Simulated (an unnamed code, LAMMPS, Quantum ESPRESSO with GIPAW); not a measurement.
# 29Si and 27Al NMR of a model of silicon aluminium oxynitride glass

Which local units give which NMR lines? A small periodic model is made and every site computed. The system is a silicon aluminium oxynitride glass of 26 atoms, Si5Al2Ca4O11N4.

### 1. A classical quench

A glass has no crystal structure to start from, so one is made by melting and cooling.

2 SiO2, 1 Si3N4, 1 Al2O3 and 4 CaO are placed at random in a cube, melted at 4000 K and cooled at 100 K/ps under a pair potential with partial charges, then annealed from 600 K and put through a short minimisation. The parameters are a working set for making starting structures, not a validated force field for this composition.

Input file glass.data:

```
glass

26 atoms
5 atom types

0 6.9174 xlo xhi
0 6.9174 ylo yhi
0 6.9174 zlo zhi

Masses

1 28.085 # Si
2 26.982 # Al
3 40.078 # Ca
4 15.999 # O
5 14.007 # N

Atoms # charge

1 1 2.4000 2.9118 3.4995 4.0037
2 1 2.4000 2.0329 5.9339 1.0273
3 1 2.4000 1.5900 0.1883 6.5541
4 1 2.4000 0.7092 5.5781 2.8612
5 1 2.4000 2.9384 2.4403 0.5124
6 2 1.8000 0.3142 2.7257 3.7362
7 2 1.8000 3.5702 1.8446 4.9617
8 3 1.2000 0.6418 2.8864 1.1095
9 3 1.2000 5.3254 4.7289 6.7454
10 3 1.2000 6.0042 1.7256 1.6578
11 3 1.2000 4.5513 0.8674 0.3850
12 4 -1.2000 5.9894 1.2060 6.0598
13 4 -1.2000 0.1095 6.7440 5.2093
14 4 -1.2000 5.5784 6.0330 1.2748
15 4 -1.2000 6.6086 4.6365 1.5045
16 4 -1.2000 3.3541 6.1933 5.7563
17 4 -1.2000 1.5946 0.7814 4.0408
18 4 -1.2000 1.9009 5.1726 4.9972
19 4 -1.2000 5.2511 5.7471 5.0379
20 4 -1.2000 4.5816 1.1848 3.3201
21 4 -1.2000 3.3337 5.4558 3.2862
22 4 -1.2000 3.8545 6.8480 1.8415
23 5 -1.8000 1.2148 2.1030 6.2551
24 5 -1.8000 3.7986 3.5566 5.5644
25 5 -1.8000 5.3267 4.1467 4.1982
26 5 -1.8000 1.2623 4.8105 6.7804
```

Input file in.glass:

```
units metal
atom_style charge
boundary p p p
read_data glass.data
pair_style hybrid/overlay coul/dsf 0.25 8.0 pedone 5.5
pair_coeff * * coul/dsf
pair_coeff 1 1 pedone 0 1 1 20 # Si-Si
pair_coeff 1 2 pedone 0 1 1 20 # Si-Al
pair_coeff 1 3 pedone 0 1 1 20 # Si-Ca
pair_coeff 1 4 pedone 0.340554 2.0067 2.1 1 # Si-O
pair_coeff 1 5 pedone 0.44272 2.0067 2.2 1 # Si-N
pair_coeff 2 2 pedone 0 1 1 20 # Al-Al
pair_coeff 2 3 pedone 0 1 1 20 # Al-Ca
pair_coeff 2 4 pedone 0.361581 1.900442 2.164818 0.9 # Al-O
pair_coeff 2 5 pedone 0.470055 1.900442 2.264818 0.9 # Al-N
pair_coeff 3 3 pedone 0 1 1 20 # Ca-Ca
pair_coeff 3 4 pedone 0.030211 2.241334 2.923245 5 # Ca-O
pair_coeff 3 5 pedone 0.0392743 2.241334 3.023245 5 # Ca-N
pair_coeff 4 4 pedone 0.042395 1.379316 3.618701 22 # O-O
pair_coeff 4 5 pedone 0.042395 1.379316 3.763449 22 # O-N
pair_coeff 5 5 pedone 0.042395 1.379316 3.913987 22 # N-N
neigh_modify every 1 delay 0 check yes one 4000
minimize 1e-6 1e-6 300 3000
reset_timestep 0
timestep 0.001
velocity all create 4000 1056 mom yes rot yes
thermo_style custom step temp pe press vol density
thermo 5000
fix 1 all nvt temp 4000 4000 0.1
run 20000
unfix 1
timestep 0.002
thermo 1541
dump 1 all custom 3700 quench.dump id type xs ys zs
dump_modify 1 sort id
fix 2 all nvt temp 4000 300 0.1
run 18500
unfix 2
undump 1
thermo 2500
fix 3 all npt temp 600 300 0.1 iso 1.0 1.0 1.0
run 15000
unfix 3
fix 4 all box/relax iso 0.0
minimize 1e-10 1e-8 2000 20000
write_dump all custom final.dump id type xs ys zs modify sort id
```

On the command line:

```sh
> lmp -in in.glass -log none -nocite
```

Numbers of over 12 decimals in the logs are rounded to 6 here.

Log:

```text
LAMMPS
  orthogonal box = (0 0 0) to (6.9174 6.9174 6.9174)
  26 atoms
   Step          Temp          E_pair         E_mol          TotEng         Press
         0   0             -171.7725       0             -171.7725       572140.3
        93   0             -412.44191      0             -412.44191      2774.5178
Loop on 1 procs for 93 steps with 26 atoms
Minimization stats:
  Stopping criterion = linesearch alpha is zero
  Energy initial, next-to-last, final =
     -171.772497606533  -412.441906271478  -412.441906271478
   Step          Temp          PotEng         Press          Volume        Density
         0   4000          -412.44191      44485.947      331.00051      2.9434035
      5000   3510.6101     -398.51908      75080.898      331.00051      2.9434035
     10000   4390.9886     -399.95182      155100.12      331.00051      2.9434035
     15000   4035.9906     -400.56384      121795.11      331.00051      2.9434035
     20000   4517.69       -397.99912      98413.611      331.00051      2.9434035
Loop on 1 procs for 20000 steps with 26 atoms
   Step          Temp          PotEng         Press          Volume        Density
     20000   4517.69       -397.99912      98413.611      331.00051      2.9434035
     20033   4673.0678     -398.97368      149192.94      331.00051      2.9434035
     21574   2665.6638     -398.1682       244790.47      331.00051      2.9434035
     23115   3459.2692     -405.9995       69224.446      331.00051      2.9434035
     24656   2989.9597     -406.73833      107445.01      331.00051      2.9434035
     26197   3286.7062     -405.72381      94172.412      331.00051      2.9434035
     27738   2370.4088     -406.12492      76725.197      331.00051      2.9434035
     29279   2090.1166     -407.53646      135886.28      331.00051      2.9434035
     30820   1886.4103     -411.11698      73334.113      331.00051      2.9434035
     32361   1307.3595     -410.79023      50038.281      331.00051      2.9434035
     33902   1201.622      -412.10321      72404.937      331.00051      2.9434035
     35443   665.85243     -414.37147      67808.22       331.00051      2.9434035
     36984   737.05147     -414.75469      27708.995      331.00051      2.9434035
     38500   318.93756     -415.84593      35139.85       331.00051      2.9434035
Loop on 1 procs for 18500 steps with 26 atoms
   Step          Temp          PotEng         Press          Volume        Density
     38500   318.93756     -415.84593      35139.85       331.00051      2.9434035
     40000   453.6283      -414.61498      5087.4319      349.1099       2.7907203
     42500   546.87254     -415.10747      41.793441      345.82812      2.8172032
     45000   481.6969      -415.49066      6739.779       345.69468      2.8182906
     47500   404.08207     -415.37655     -7234.0585      346.39801      2.8125684
     50000   400.42509     -415.20998      664.59581      345.88714      2.8167225
     52500   264.22559     -415.60912      426.59674      347.07798      2.8070581
     53500   348.97106     -415.04097     -31224.982      362.84382      2.6850894
Loop on 1 procs for 15000 steps with 26 atoms
WARNING: Energy due to 1 extra global DOFs will be included in minimizer energies
   Step          Temp          PotEng         Press          Volume        Density
     53500   348.97106     -415.04097     -31224.982      362.84382      2.6850894
     53737   348.97106     -416.55532      3630.921       348.95862      2.7919301
Loop on 1 procs for 237 steps with 26 atoms
Minimization stats:
  Stopping criterion = energy tolerance
  Energy initial, next-to-last, final =
     -415.040966860507  -416.555318766594  -416.555318800768
```

### 2. Relaxation by DFT

Shieldings move by ppm for hundredths of an ångström, so the atoms must first be relaxed by DFT. Cell and atoms are free.

This step: DFT, PBE, plane waves, PAW, scalar-relativistic, relaxation; PAW set soft_1 (unnamed code).

Input file input.yaml:

```yaml
crystal:
  lattice:
    - [7.04030234, 0.0, 0.0]
    - [0.0, 7.04030234, 0.0]
    - [0.0, 0.0, 7.04030234]
  atoms:
    - { symbol: Si, position: [0.903716, 0.039415, 0.472957] }
    - { symbol: Si, position: [0.2675, 0.722371, 0.854785] }
    - { symbol: Si, position: [0.160171, 0.347281, 0.314095] }
    - { symbol: Si, position: [0.326989, 0.071435, 0.577879] }
    - { symbol: Si, position: [0.486595, 0.478692, 0.565119] }
    - { symbol: Al, position: [0.840857, 0.638557, 0.290034] }
    - { symbol: Al, position: [0.229693, 0.758383, 0.324871] }
    - { symbol: Ca, position: [0.527226, 0.995897, 0.112122] }
    - { symbol: Ca, position: [0.061217, 0.224047, 0.867529] }
    - { symbol: Ca, position: [0.808128, 0.708562, 0.757807] }
    - { symbol: Ca, position: [0.519049, 0.463045, 0.103084] }
    - { symbol: O, position: [0.461646, 0.59314, 0.769058] }
    - { symbol: O, position: [0.388426, 0.927908, 0.413228] }
    - { symbol: O, position: [0.983285, 0.448455, 0.220383] }
    - { symbol: O, position: [0.287128, 0.736087, 0.08229] }
    - { symbol: O, position: [0.757234, 0.118361, 0.320294] }
    - { symbol: O, position: [0.101134, 0.579591, 0.806335] }
    - { symbol: O, position: [0.828459, 0.026392, 0.691] }
    - { symbol: O, position: [0.281005, 0.244244, 0.142413] }
    - { symbol: O, position: [0.463407, 0.255833, 0.613864] }
    - { symbol: O, position: [0.719633, 0.711322, 0.090308] }
    - { symbol: O, position: [0.683499, 0.549284, 0.473796] }
    - { symbol: "N", position: [0.987723, 0.819381, 0.398742] }
    - { symbol: "N", position: [0.312442, 0.520659, 0.403857] }
    - { symbol: "N", position: [0.112608, 0.183969, 0.488918] }
    - { symbol: "N", position: [0.281364, 0.945123, 0.774071] }
  symmetry: { detect: false }
kpoints:
  mp_grid: { grid: [2, 2, 2] }
scf:
  occupations: { method: fermi_dirac, width: 0.05 }
hamiltonian:
  xc: pbe
  pseudopotentials: { kind: paw, paw: { folder: soft_1 } }
output:
  forces: true
  stress: true
relax:
  f_tol: 0.04
  max_steps: 160
  escape_saddle: false
  cell: { stress_tol: 0.4, fix: [] }
```

On the command line:

```sh
> dft run input.yaml --threads 4 --pin off --max-ram 14336MiB --backend cpu --events-out ev --progress --plain --runs-dir out
```

Log:

```text
Engine: dft, aarch64-unknown-linux-gnu
Pseudopotentials: kind: paw
Pseudopotential: Si, paw, valence charge 4, recommended cutoff 420 eV (normal), soft_1/Si.paw
Pseudopotential: Al, paw, valence charge 3, recommended cutoff 420 eV (normal), soft_1/Al.paw
Pseudopotential: Ca, paw, valence charge 10, recommended cutoff 420 eV (normal), soft_1/Ca.paw
Pseudopotential: O, paw, valence charge 6, recommended cutoff 420 eV (normal), soft_1/O.paw
Pseudopotential: N, paw, valence charge 5, recommended cutoff 420 eV (normal), soft_1/N.paw
Functional definition: PBE
  parameter kappa = 0.804
  parameter beta = 0.066725
  exchange = pbe_x(kappa = kappa, mu = beta*pi^2/3)
  correlation = pbe_c(beta = beta)
Crystal: 26 atoms, lattice volume = 348.959 Å³
Basis set: ecut = 420 eV, 6859 PW (Γ), exchange–correlation on 96×96×96 points (8 copies of the dense FFT grid, shifted against one another)
Bands: 102, of which v1, the nominal top of the filled ones, is band 76 counted from 1 (75 counted from 0)
Symmetry: 1 space group operations
k-points: 8
Non-local potential: Si, projectors of the file, l = 0: 2, l = 1: 2, l = 2: 1
Non-local potential: Al, projectors of the file, l = 0: 2, l = 1: 2, l = 2: 1
Non-local potential: Ca, projectors of the file, l = 0: 3, l = 1: 2, l = 2: 2
Non-local potential: O, projectors of the file, l = 0: 2, l = 1: 2, l = 2: 1
Non-local potential: N, projectors of the file, l = 0: 2, l = 1: 2, l = 2: 1
PAW form: soft (Blöchl's): semilocal exchange-correlation on the pseudo side does not see the compensation charge
PAW one-centre angular grid: Si, 110 points (default); XC on 64 Gauss nodes
PAW one-centre angular grid: Al, 110 points (default); XC on 64 Gauss nodes
PAW one-centre angular grid: Ca, 110 points (default); XC on 64 Gauss nodes
PAW one-centre angular grid: O, 110 points (default); XC on 64 Gauss nodes
PAW one-centre angular grid: N, 110 points (default); XC on 64 Gauss nodes
Initial density: superposition of atomic densities (chi_scale 0.1, normalization cell, long waves kept (reshape's long-wave potential 0.36 eV rms))
Initial wavefunctions: pseudopotential atomic-orbital guess
Functional: x = pbe(κ = 0.804, μ = 0.219515), c = pbe(β = 0.066725)
SCF iter   1: F=—  HF=-19348.840462 eV  |F-HF|=—  |Δ(HF+E_count)|=         —  Δρ=1.00e-1  dr2=5.05e1  ethr=3.10e-3  ⟨swp⟩=9.0  Hψ=4334  notcnv=0  defer=63
preconditioner: auto → Resta (q_TF=auto, 2.375 Å⁻¹)  ε∞=4.9  [insulator: Δε(μ)=1.900 eV  Ē_g=11.046 eV  σ=0.050 eV  W_gap=1.00  n_scr=80 (ndim 8)  ℏωp=21.8 eV  f_vac=0.000  D(μ)=0.00/eV (n_scr^D=0)  ε∞_Penn≈4.9]
SCF iter   2: F=—  HF=-19335.475097 eV  |F-HF|=—  |Δ(HF+E_count)|=    1.34e1  Δρ=4.35e-2  dr2=1.10e1  ethr=3.10e-3  ⟨swp⟩=3.8  Hψ=1686  notcnv=0  defer=148
SCF iter   3: F=—  HF=-19332.414989 eV  |F-HF|=—  |Δ(HF+E_count)|=    3.06e0  Δρ=1.49e-2  dr2=1.39e0  ethr=3.10e-3  ⟨swp⟩=5.0  Hψ=1460  notcnv=0  defer=148
SCF iter   4: F=—  HF=-19332.162313 eV  |F-HF|=—  |Δ(HF+E_count)|=   2.53e-1  Δρ=4.83e-3  dr2=1.28e-1  ethr=9.13e-4  ⟨swp⟩=5.1  Hψ=1634  notcnv=0  defer=147
SCF iter   5: F=—  HF=-19332.175064 eV  |F-HF|=—  |Δ(HF+E_count)|=   1.28e-2  Δρ=1.99e-3  dr2=1.72e-2  ethr=8.43e-5  ⟨swp⟩=3.0  Hψ=1191  notcnv=0  defer=147
SCF iter   6: F=—  HF=-19332.184411 eV  |F-HF|=—  |Δ(HF+E_count)|=   9.35e-3  Δρ=7.02e-4  dr2=2.14e-3  ethr=1.13e-5  ⟨swp⟩=2.0  Hψ=1176  notcnv=0  defer=147
SCF iter   7: F=—  HF=-19332.185789 eV  |F-HF|=—  |Δ(HF+E_count)|=   1.38e-3  Δρ=2.65e-4  dr2=2.95e-4  ethr=1.41e-6  ⟨swp⟩=2.0  Hψ=1153  notcnv=0  defer=147
SCF iter   8: F=—  HF=-19332.186032 eV  |F-HF|=—  |Δ(HF+E_count)|=   2.44e-4  Δρ=1.42e-4  dr2=7.31e-5  ethr=1.94e-7  ⟨swp⟩=2.0  Hψ=1175  notcnv=0  defer=147
SCF iter   9: F=—  HF=-19332.186756 eV  |F-HF|=—  |Δ(HF+E_count)|=   7.24e-4  Δρ=3.62e-5  dr2=6.34e-6  ethr=4.81e-8  ⟨swp⟩=2.0  Hψ=1272  notcnv=0  defer=147
[...]
SCF converged after 5 iterations
Free energy (F): -19333.618722 eV
Harris-Foulkes:  -19333.618722 eV  (|F-HF|=1.34e-8)
Internal energy: -19333.618722 eV  (E = F + TS)
E sigma→0 (E₀):  -19333.618722 eV
Fermi energy:    7.177505 eV
--- Per-component energies (eV) ---
  E_band       = -740.530100
  E_kinetic    = 3698.735299
  E_local      = -9032.985231  (includes V_loc(G=0)·N_el)
  E_nonlocal   = 1201.442668
  E_hartree    = 3262.569552
  E_xc         = -1913.941446
  E_vxc        = -2263.929791  (∫ρ·V_xc dr)
  E_paw        = -9266.454622  (= ΣΔE_a)
  E_vpaw       = -868.944160  (= ΣTr[D̂ρ^β])
  E_aug_tail   = 0.012383  (compensation charges beyond the density's cutoff)
  E_ewald      = -7282.997326
  E_smearing   = -0.000000  (= −TS)
  E_closure    = 0.000000  (closes the sum)
  Σ components = -19333.618722   (vs F -19333.618722, Δ=0.00e0)
--- Forces (eV/Å), atoms counted from 1 ---
  atom   1  Si     0.02361067     0.00709297     0.00745420
  atom   2  Si     0.00555952    -0.02030902    -0.00124248
  atom   3  Si     0.01282721     0.00913098    -0.00266213
  atom   4  Si     0.01089212     0.02301133    -0.00654828
  atom   5  Si    -0.00777156    -0.00471524    -0.01635980
  atom   6  Al    -0.01692449    -0.00140844     0.01123859
  atom   7  Al     0.00600996    -0.00626498     0.00029847
  atom   8  Ca    -0.01057137    -0.00184292    -0.00147879
  atom   9  Ca    -0.00133914     0.00341131     0.00573617
  atom  10  Ca    -0.01178105    -0.02191568     0.00632817
  atom  11  Ca     0.01283729     0.00525504    -0.00591219
  atom  12  O     -0.00422156     0.01089224     0.01213873
  atom  13  O      0.00022988    -0.00291598    -0.00380482
  atom  14  O      0.00702103    -0.00422105    -0.00362723
[...]
atom  22  O      0.00872703     0.00551735    -0.00282202
  atom  23  N     -0.00013403    -0.00771680    -0.00136964
  atom  24  N      0.00421655    -0.00023547     0.01175059
  atom  25  N     -0.02341458     0.00163347     0.00468452
  atom  26  N     -0.01389615    -0.01481496     0.00950144
  max |Σ_I F_I| component: 3.27e-5 eV/Å
--- Stress (GPa, compression-positive) ---
        0.176839      -0.047263       0.060888
       -0.047257       0.066428      -0.101124
        0.060876      -0.101121      -0.025522
  P = ⅓ Tr σ = 0.0726 GPa (0.726 kbar)
--- Relaxed structure (9 steps of the walk, 9 accepted, 1 SCFs on fresh bases) ---
  F+E_penalty+E_count = -19333.61872190 eV   max|allowed force component| = 2.361e-2 eV/Å   (the final SCF, on the basis selected at the relaxed cell)
  cell:  # Å, volume = 350.2784 Å³
    - [7.240230, -0.011594, 0.116011]
    - [-0.011594, 7.036837, -0.185055]
    - [0.116011, -0.185055, 6.881905]
  atoms:
    - { symbol: Si, position: [0.910055, 0.038992, 0.470533] }
    - { symbol: Si, position: [0.253519, 0.739922, 0.849771] }
    - { symbol: Si, position: [0.174401, 0.332583, 0.308234] }
    - { symbol: Si, position: [0.312149, 0.074918, 0.587146] }
    - { symbol: Si, position: [0.479474, 0.479492, 0.557982] }
    - { symbol: Al, position: [0.843792, 0.620656, 0.286669] }
    - { symbol: Al, position: [0.224160, 0.752738, 0.336561] }
    - { symbol: Ca, position: [0.549012, 0.979200, 0.136640] }
    - { symbol: Ca, position: [0.047744, 0.244539, 0.883406] }
    - { symbol: Ca, position: [0.826430, 0.731049, 0.747001] }
    - { symbol: Ca, position: [0.487738, 0.477352, 0.064092] }
    - { symbol: O, position: [0.453969, 0.621794, 0.761604] }
    - { symbol: O, position: [0.396455, 0.922776, 0.417989] }
    - { symbol: O, position: [0.997074, 0.430049, 0.208066] }
    - { symbol: O, position: [0.302802, 0.744639, 0.084704] }
    - { symbol: O, position: [0.775503, 0.105825, 0.302969] }
    - { symbol: O, position: [0.089650, 0.585428, 0.813192] }
    - { symbol: O, position: [0.831272, 0.048494, 0.702663] }
    - { symbol: O, position: [0.295030, 0.229056, 0.123711] }
    - { symbol: O, position: [0.454979, 0.260788, 0.636365] }
    - { symbol: O, position: [0.718306, 0.683138, 0.083875] }
    - { symbol: O, position: [0.688607, 0.534653, 0.481257] }
    - { symbol: N, position: [0.984263, 0.804400, 0.412892] }
    - { symbol: N, position: [0.318404, 0.515930, 0.391646] }
    - { symbol: N, position: [0.116604, 0.182951, 0.491429] }
    - { symbol: N, position: [0.248744, 0.966070, 0.788440] }
```

Run time: 47 s. Hardware: 4 threads of Arm Neoverse V1, shared host; peak memory 1.1 GiB.

The steps of the relaxation:

| step | energy less that of the first step (eV) | largest force component (eV/Å) | pressure (GPa) | volume (Å³) |
| --- | --- | --- | --- | --- |
| 1 | 0.0000 | 1.9751 | 3.42 | 348.96 |
| 2 | -0.9844 | 1.2552 | 3.09 | 345.77 |
| 3 | -1.2676 | 0.8389 | 0.95 | 347.88 |
| 4 | -1.3180 | 0.7814 | 0.07 | 349.55 |
| 5 | -1.3245 | 0.6002 | 0.10 | 349.94 |
| 6 | -1.3768 | 0.3659 | 0.00 | 351.47 |
| 7 | -1.4087 | 0.1357 | 0.03 | 350.02 |
| 8 | -1.4136 | 0.0850 | -0.01 | 350.32 |
| 9 | -1.4147 | 0.0239 | 0.00 | 350.28 |
| 10* | -1.4320 | 0.0236 | 0.07 | 350.28 |

Relaxation steps marked * repeat the geometry before them on a plane-wave basis chosen anew for their cell, so energy and pressure can jump there.

| cell as run | before | after | change |
| --- | --- | --- | --- |
| a (Å) | 7.040 | 7.241 | +2.9 % |
| b (Å) | 7.040 | 7.039 | -0.0 % |
| c (Å) | 7.040 | 6.885 | -2.2 % |
| α (°) | 90.00 | 93.05 | +3.4 % |
| β (°) | 90.00 | 88.11 | -2.1 % |
| γ (°) | 90.00 | 90.21 | +0.2 % |
| volume (Å³/atom) | 13.42 | 13.47 | +0.4 % |

The atoms that moved most (Å, as changes of fractional coordinates times the final cell):

| atom | dx | dy | dz | length |
| --- | --- | --- | --- | --- |
| Ca11 | -0.231 | 0.108 | -0.275 | 0.375 |
| N26 | -0.235 | 0.145 | 0.091 | 0.291 |
| Ca8 | 0.161 | -0.122 | 0.174 | 0.267 |
| Ca10 | 0.131 | 0.160 | -0.076 | 0.220 |
| O12 | -0.057 | 0.203 | -0.057 | 0.219 |
| O21 | -0.010 | -0.197 | -0.039 | 0.201 |
| Ca9 | -0.096 | 0.141 | 0.104 | 0.200 |
| O16 | 0.130 | -0.085 | -0.115 | 0.194 |

Final coordinates:

```cif
data_structure
_symmetry_space_group_name_H-M 'P 1'
_symmetry_Int_Tables_number 1
_cell_length_a 7.2412
_cell_length_b 7.0393
_cell_length_c 6.8854
_cell_angle_alpha 93.048
_cell_angle_beta 88.114
_cell_angle_gamma 90.210
_cell_volume 350.28
loop_
_atom_site_label
_atom_site_type_symbol
_atom_site_fract_x
_atom_site_fract_y
_atom_site_fract_z
_atom_site_occupancy
Si1 Si 0.91006 0.03899 0.47053 1
Si2 Si 0.25352 0.73992 0.84977 1
Si3 Si 0.17440 0.33258 0.30823 1
Si4 Si 0.31215 0.07492 0.58715 1
Si5 Si 0.47947 0.47949 0.55798 1
Al6 Al 0.84379 0.62066 0.28667 1
Al7 Al 0.22416 0.75274 0.33656 1
Ca8 Ca 0.54901 0.97920 0.13664 1
Ca9 Ca 0.04774 0.24454 0.88341 1
Ca10 Ca 0.82643 0.73105 0.74700 1
Ca11 Ca 0.48774 0.47735 0.06409 1
O12 O 0.45397 0.62179 0.76160 1
O13 O 0.39646 0.92278 0.41799 1
O14 O 0.99707 0.43005 0.20807 1
O15 O 0.30280 0.74464 0.08470 1
O16 O 0.77550 0.10583 0.30297 1
O17 O 0.08965 0.58543 0.81319 1
O18 O 0.83127 0.04849 0.70266 1
O19 O 0.29503 0.22906 0.12371 1
O20 O 0.45498 0.26079 0.63637 1
O21 O 0.71831 0.68314 0.08387 1
O22 O 0.68861 0.53465 0.48126 1
N23 N 0.98426 0.80440 0.41289 1
N24 N 0.31840 0.51593 0.39165 1
N25 N 0.11660 0.18295 0.49143 1
N26 N 0.24874 0.96607 0.78844 1
```

(Part 1 of 3 ends here.)

[Banner, clock, file and message-heading lines were taken out of the pw.x and gipaw.x logs.]

[Logs are printed without paths, hosts, clocks, repeated set-up lines and the standing remarks that a program may print on its own settings, such as how far it seeks lower states.]

[Hosts, paths, dates, database ids (printed as entryN), source tags and the programs' standing remarks are cut or masked in the printed files.]

[Where a shifted k mesh is named, it is that of the shielding runs; field gradients and relaxations by the unnamed code can have run on the unshifted mesh.]

[This study's Quantum ESPRESSO runs used a patched development version (8.0dev).]
